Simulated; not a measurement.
# Quasiparticle gap of GaAs (honeycomb monolayer)

Wanted: the gap of GaAs (honeycomb monolayer) with a many-body correction, and the time that it takes.

Main program and level: unnamed code; PBE, then G0W0 on it, plane waves, PAW.

This is a report of a sequence of runs, with most program output left out.

In doubt: masses and optical values from hybrid runs of this build are listed as unsure (in some of the runs), which bears on the screening that GW takes from such a start.

## Step 1: Set-up

The cell holds 2 atoms: 1 Ga and 1 As. Its edges and angles: a = 4.043 Å, b = 4.043 Å, c = 24.400 Å, α = 90.0°, β = 90.0°, γ = 120.0°. Vacuum lies along c.

The structure was relaxed with PBE. The runs that relaxed it are not among those shown. The Coulomb interaction is cut off across the vacuum.

## Step 2: The PBE band structure

Levels along a band path and on the mesh show where this functional puts the band edges.

This step: DFT, PBE, plane waves, PAW; PAW set soft_1.

input.yaml reads:

```yaml
crystal:
  lattice:
    - [4.0434596899, 0.0, 0.0]
    - [-2.021729845, 3.5017388106, 0.0]
    - [0.0, 0.0, 24.4]
  atoms:
    - { symbol: Ga, position: [0.3333333333, 0.6666666667, 0.4880720305] }
    - { symbol: As, position: [0.6666666667, 0.3333333333, 0.5119279695] }
  periodic: [true, true, false]
kpoints:
  mp_grid: { grid: [6, 6, 1] }
  band_path:
    path:
      - [0, 0, 0]
      - [0.5, 0, 0]
      - [0.3333333333333, 0.3333333333333, 0]
      - [0, 0, 0]
    npoints: 10
hamiltonian:
  xc: pbe
  pseudopotentials: { kind: paw, paw: { folder: soft_1 } }
scf:
  occupations: { method: fermi_dirac, width: 0.02 }
  n_extra_bands: 4
output:
  eigenvalues: true
  write_density: true
  write_potential: true
  elf: true
  volumetric_format: npy
```

Command:

```bash
$ dft run input.yaml --threads 4 --pin off --max-ram 17510MiB --backend cpu --events-out ev --progress --plain --runs-dir out
```

Wall time 3.4 s (4 threads of Arm Neoverse V1, shared host); peak memory 0.55 GiB.

This step gave:

- filled bands: 14
- gap: 1.123 eV
- valence top at: K
- conduction bottom at: Γ
- least direct gap: 1.242 eV
- cell height: 24.4 Å
- thickness between outer atoms: 0.5821 Å
- ionisation potential (top face): 5.556 eV
- electron affinity (top face): 4.433 eV

Over mesh and path the gap is 1.123 eV, from k = (0.333, 0.333, 0.000) to k = Γ. The least direct gap found is 1.242 eV, at k = Γ. The program's warnings for this run: xc potential rough in thin density.

Electronic bands along the path, in eV, zero at the top of the highest nominally filled band:

| point | band 11 | band 12 | band 13 | band 14 | band 15 | band 16 | band 17 | band 18 |
| --- | --- | --- | --- | --- | --- | --- | --- | --- |
| Γ | -11.09 | -2.48 | -0.12 | -0.12 | 1.12 | 3.40 | 4.96 | 5.02 |
| halfway | -10.54 | -3.89 | -1.41 | -0.93 | 2.53 | 3.51 | 5.24 | 5.70 |
| M | -9.69 | -5.88 | -1.51 | -0.50 | 1.76 | 2.70 | 6.35 | 7.13 |
| halfway | -9.57 | -5.86 | -2.48 | -0.25 | 1.90 | 4.13 | 6.09 | 6.98 |
| K | -9.43 | -5.91 | -3.12 | 0.00 | 1.82 | 5.45 | 6.48 | 7.15 |
| halfway | -10.37 | -4.26 | -1.56 | -1.22 | 2.95 | 4.26 | 4.78 | 5.75 |
| Γ | -11.09 | -2.48 | -0.12 | -0.12 | 1.12 | 3.40 | 4.96 | 5.02 |

ELF in the ca plane at fractional y = 0.333, with atoms of As within 0.2 Å of it. It is the smooth field of the valence electrons, not physical close to the nuclei.

Values, 6 rows by 16 columns, each cell a mean:
```
0.00 0.00 0.00 0.00 0.00 0.06 0.31 0.62 0.64 0.69 0.34 0.04 0.00 0.00 0.00 0.00
0.00 0.00 0.00 0.00 0.01 0.09 0.38 0.56 0.24 0.76 0.57 0.10 0.00 0.00 0.00 0.00
0.00 0.00 0.00 0.00 0.01 0.08 0.37 0.58 0.36 0.77 0.53 0.09 0.00 0.00 0.00 0.00
0.00 0.00 0.00 0.00 0.00 0.05 0.28 0.59 0.64 0.59 0.24 0.02 0.00 0.00 0.00 0.00
0.00 0.00 0.00 0.00 0.00 0.03 0.20 0.36 0.31 0.13 0.02 0.00 0.00 0.00 0.00 0.00
0.00 0.00 0.00 0.00 0.00 0.03 0.22 0.41 0.41 0.23 0.05 0.00 0.00 0.00 0.00 0.00
```
Columns run along c (16.0 Å, from fractional 0.17 to 0.83 of the cell), rows up along a (4.0 Å). Atoms in or near the plane, at fractional coordinates: As at (0.51, 0.67).

Electrostatic potential energy in the ca plane at fractional y = 0.333, with atoms of As within 0.2 Å of it. With pseudopotentials it is smooth inside the atoms' cores, unlike the true potential.

Ten even steps from '0' (-15 eV) to '9' (0 eV), each cell a mean:
```
99999999999999999998753247899999999999999999
99999999999999999998610003799999999999999999
99999999999999999998306840699999999999999999
99999999999999999998218970589999999999999999
99999999999999999998304720699999999999999999
99999999999999999998620004899999999999999999
99999999999999999998764357999999999999999999
99999999999999999988766678999999999999999999
99999999999999999987655688999999999999999999
99999999999999999987655688999999999999999999
99999999999999999988766678999999999999999999
```
Columns run along c (16.0 Å, from fractional 0.17 to 0.83 of the cell; values clipped at the 3rd and 97th percentile), rows up along a (4.0 Å). Atoms in or near the plane, at fractional coordinates: As at (0.51, 0.67).

## Step 3: The quasiparticle correction

G0W0 replaces the xc potential by a self-energy built once from the orbitals of the start. Levels are corrected in the window of bands that the input names, at points of the mesh.

This step: G0W0 on PBE, plane waves, PAW; PAW set soft_1.

input.yaml, the sections that differ from step 2:

```yaml
kpoints:
  mp_grid: { grid: [6, 6, 1] }
scf:
  occupations: { method: fixed }
  convergence: { dr2_threshold: 1.0e-10 }
gw:
  n_empty_bands: 669
  ecut_chi: 90.0
  qp_bands: [v2, c2]
  qp_kpoints: band_edges
  screening: { model: contour_deformation }
# crystal, hamiltonian: as in step 2
# output: removed
```

Wall time 9.1 min (4 threads); peak memory 8 GiB; 35 min of CPU time.

This step gave:

```yaml
bands_summed: 683
plane_waves_in_the_screening_matrix: 679
q_points_in_the_mesh: 36
g0w0_gap_over_the_corrected_points: 2.132 eV
k_of_the_valence_top: 0.3333, 0.3333, 0
k_of_the_conduction_bottom: 0, 0, 0
starting_gap_on_the_mesh: 1.123 eV
z_at_the_valence_top: 0.6613
z_at_the_conduction_bottom: 0.6960
least_direct_g0w0_gap_over_the_corrected_points: 2.258 eV
```

Over 6 of 7 irreducible mesh points the G0W0 gap is 2.132 eV, from k = (0.333, 0.333, 0.000) to k = Γ. The PBE gap of this run on the mesh is 1.123 eV. The two states that bound the G0W0 gap lie that far apart at the start, so the correction of the gap is 2.132 − 1.123 = +1.009 eV.

Labels follow the order of the start: v1 is the top filled band, c1 the lowest empty one; levels that stay degenerate share a row, the window can cut a multiplet, doubted levels are not marked in this list, bands outside the window were not corrected, and the list may be a part of the corrected levels. The levels before and after the correction (eV, zero at the valence-band top of each column):

|  | conduction bottom | valence top |
| --- | --- | --- |
| Kohn-Sham | 1.12 | 0.00 |
| G0W0 | 2.13 | 0.00 |

|  | level | occupation | energy (eV) |
| --- | --- | --- | --- |
| Kohn-Sham | Γ v2-v1 | 2 | -0.119 |
| Kohn-Sham | Γ c1 | 0 | 1.123 |
| Kohn-Sham | Γ c2 | 0 | 3.403 |
| Kohn-Sham | (0.333 0.333 0) v2 | 2 | -3.121 |
| Kohn-Sham | (0.333 0.333 0) v1 | 2 | 0.000 |
| Kohn-Sham | (0.333 0.333 0) c1 | 0 | 1.818 |
| Kohn-Sham | (0.333 0.333 0) c2 | 0 | 5.447 |
| G0W0 | Γ v2-v1 | 2 | -0.126 |
| G0W0 | Γ c1 | 0 | 2.132 |
| G0W0 | Γ c2 | 0 | 4.075 |
| G0W0 | (0.333 0.333 0) v2 | 2 | -3.105 |
| G0W0 | (0.333 0.333 0) v1 | 2 | 0.000 |
| G0W0 | (0.333 0.333 0) c1 | 0 | 2.597 |
| G0W0 | (0.333 0.333 0) c2 | 0 | 6.076 |

The parts of the quasiparticle energy for the two states that bound the G0W0 gap, in eV on the run's own scale (QP = start + Σx + Σc − Vxc, with Σc at the quasiparticle energy):

| edge | k | band | start | Σx | Σc | Vxc | Z | QP |
| --- | --- | --- | --- | --- | --- | --- | --- | --- |
| valence top | (0.333, 0.333, 0.000) | 14 | −5.178 | −14.114 | 1.187 | −12.366 | 0.661 | −5.740 |
| conduction bottom | Γ | 15 | −4.055 | −10.425 | −3.223 | −14.095 | 0.696 | −3.608 |

## Step 4: Spin-orbit coupling

This run has two-component orbitals with spin-orbit coupling.

This step: DFT, PBE with spin-orbit coupling, plane waves, PAW; PAW set soft_1.

input.yaml reads:

```yaml
crystal:
  lattice:
    - [4.0434596899, 0.0, 0.0]
    - [-2.021729845, 3.5017388106, 0.0]
    - [0.0, 0.0, 24.4]
  atoms:
    - { symbol: Ga, position: [0.3333333333, 0.6666666667, 0.4880720305] }
    - { symbol: As, position: [0.6666666667, 0.3333333333, 0.5119279695] }
  periodic: [true, true, false]
kpoints:
  mp_grid: { grid: [6, 6, 1] }
  band_path:
    path:
      - [0, 0, 0]
      - [0.5, 0, 0]
      - [0.3333333333333, 0.3333333333333, 0]
      - [0, 0, 0]
    npoints: 10
hamiltonian:
  xc: pbe
  pseudopotentials: { kind: paw_fr, paw: { folder: soft_1 } }
scf:
  occupations: { method: fermi_dirac, width: 0.02 }
  n_extra_bands: 8
magnetization:
  noncollinear: true
  spin_orbit: true
output:
  eigenvalues: true
```

Run time: 19 s. Hardware: 4 threads; peak memory 1.3 GiB.

This step gave:

```yaml
filled_bands: 28
gap: 1.119 eV
valence_top_at: K
conduction_bottom_at: Γ
least_direct_gap: 1.139 eV
cell_height: 24.4 Å
thickness_between_outer_atoms: 0.5821 Å
ionisation_potential_top_face: 5.549 eV
electron_affinity_top_face: 4.430 eV
```

Over mesh and path the gap is 1.119 eV, from k = (0.333, 0.333, 0.000) to k = Γ. The least direct gap found is 1.139 eV, at k = Γ. PBE+SOC against PBE: 1.119 − 1.123 = −0.004 eV, with the same mesh, set of files (read in its fully relativistic form for the spin-orbit run) and cutoff, and both edges at the same k points.

## Step 5: The runs together

Each gap is the least one over the points named; times are wall times on shared hosts, not benchmarks. A G0W0 time includes the run's own self-consistent start. Rows marked * are further runs, not shown as steps, whose inputs differ from the G0W0 step on the same start in the columns given; solver thresholds can differ too.

| level | mesh | files, cutoff | bands summed, screening | points | gap (eV) | valence top | conduction bottom | least direct gap (eV) | time |
| --- | --- | --- | --- | --- | --- | --- | --- | --- | --- |
| PBE | 6×6×1 | soft_1 PAW, 420 eV | - | mesh and path | 1.123 | (0.333, 0.333, 0.000) | Γ | 1.242 | 3.4 s |
| PBE+SOC | 6×6×1 | soft_1 PAW, 420 eV | - | mesh and path | 1.119 | (0.333, 0.333, 0.000) | Γ | 1.139 | 19 s |
| G0W0@PBE* | 6×6×1 | soft_1 PAW, 420 eV | 124, 27 eV | 6 of 7 irreducible mesh points | 2.133 | Γ | Γ | 2.133 | 21 s |
| G0W0@PBE* | 6×6×1 | soft_1 PAW, 420 eV | 325, 54 eV | 6 of 7 irreducible mesh points | 2.167 | (0.333, 0.333, 0.000) | Γ | 2.244 | 1.7 min |
| G0W0@PBE | 6×6×1 | soft_1 PAW, 420 eV | 683, 90 eV | 6 of 7 irreducible mesh points | 2.132 | (0.333, 0.333, 0.000) | Γ | 2.258 | 9.1 min |
| G0W0@PBE* | 3×3×1 | soft_1 PAW, 420 eV | 325, 54 eV | all 3 irreducible mesh points | 1.805 | (0.333, 0.333, 0.000) | Γ | 1.898 | 27 s |

## Step 6: Results

| Quantity | Value |
| --- | --- |
| PBE gap over mesh and path | 1.123 eV, from k = (0.333, 0.333, 0.000) to k = Γ |
| G0W0@PBE gap over 6 of 7 irreducible mesh points | 2.132 eV, from k = (0.333, 0.333, 0.000) to k = Γ |
| PBE+SOC gap over mesh and path | 1.119 eV |
| GW settings | 6×6×1 mesh, 669 empty bands, screening to 90 eV, PAW set soft_1 files |
| known limits | finite bands, screening cutoff and k mesh; no spin-orbit coupling in G0W0; d shells not analysed; screening cutoff under 40 eV in some runs |

In words: Over 6 of 7 irreducible mesh points the G0W0 gap is 2.132 eV, from k = (0.333, 0.333, 0.000) to k = Γ. The PBE gap of this run on the mesh is 1.123 eV. The two states that bound the G0W0 gap lie that far apart at the start, so the correction of the gap is 2.132 − 1.123 = +1.009 eV. The valence state moves by −5.740 − (−5.178) = −0.562 eV and the conduction state by −3.608 − (−4.055) = +0.447 eV, on the run's own scale; how far single levels stand from their limit in bands is not shown. Both edges that PBE shows over mesh and path lie at k points where levels were corrected. Levels at other points were not corrected, so a lower G0W0 gap elsewhere in the zone is not ruled out. From 124 bands and 27 eV to 683 bands and 90 eV the gap moves by 2.132 − 2.133 = −0.001 eV (rung by rung 2.133, 2.167, 2.132 eV); bands and screening cutoff rise together, so their parts are not told apart. The states that bound the gap change along the series, so no limit is drawn and it is not known. With the 3×3×1 mesh in place of the 6×6×1 mesh and all else as in the G0W0@PBE row with 325 bands, the gap differs by 1.805 − 2.167 = −0.362 eV, and that of the start by 1.097 − 1.123 = −0.026 eV. G0W0 on other starts in this series, not shown as steps and not all at these settings: 2.901 eV on HSE06 (6×6×1, soft_1 PAW, 325 bands, 54 eV). PBE+SOC against PBE: 1.119 − 1.123 = −0.004 eV, with the same mesh, set of files (read in its fully relativistic form for the spin-orbit run) and cutoff, and both edges at the same k points. What spin-orbit coupling does to the G0W0 levels was not computed, so no sum with the G0W0 gap is formed. The G0W0 runs are scalar-relativistic. One-shot GW is known to converge slowly in bands for compounds with shallow d shells. The cell holds Ga; the filling of the d shell and its place against the gap were not analysed here. G0W0 is shown with one set of atomic data (soft_1 PAW), so the error from the files is not known here. A screening cutoff under 40 eV is crude: G0W0@PBE with 124 bands at 27 eV. Failed or unusable runs on PBE in this series, left out of the table: G0W0@PBE (6×6×1 mesh, soft_1 PAW files, 420 eV, 1230 empty bands) reached its time limit after 25 min.

[Paths, hosts, dates, memory and timing lines, banners, echoed tables and standing remarks are left out of the program output.]

[Logs are printed without paths, hosts, clocks, repeated set-up lines and the standing remarks that a program may print on its own settings, such as how far it seeks lower states.]

[Runs of the session that timed out or met a known fault of the program may be left out.]

[Cells called generated may have been cut or substituted from an entry of the Crystallography Open Database or the Materials Project.]

[Hosts, paths, dates, database ids (printed as entryN), source tags and the programs' standing remarks are cut or masked in the printed files.]
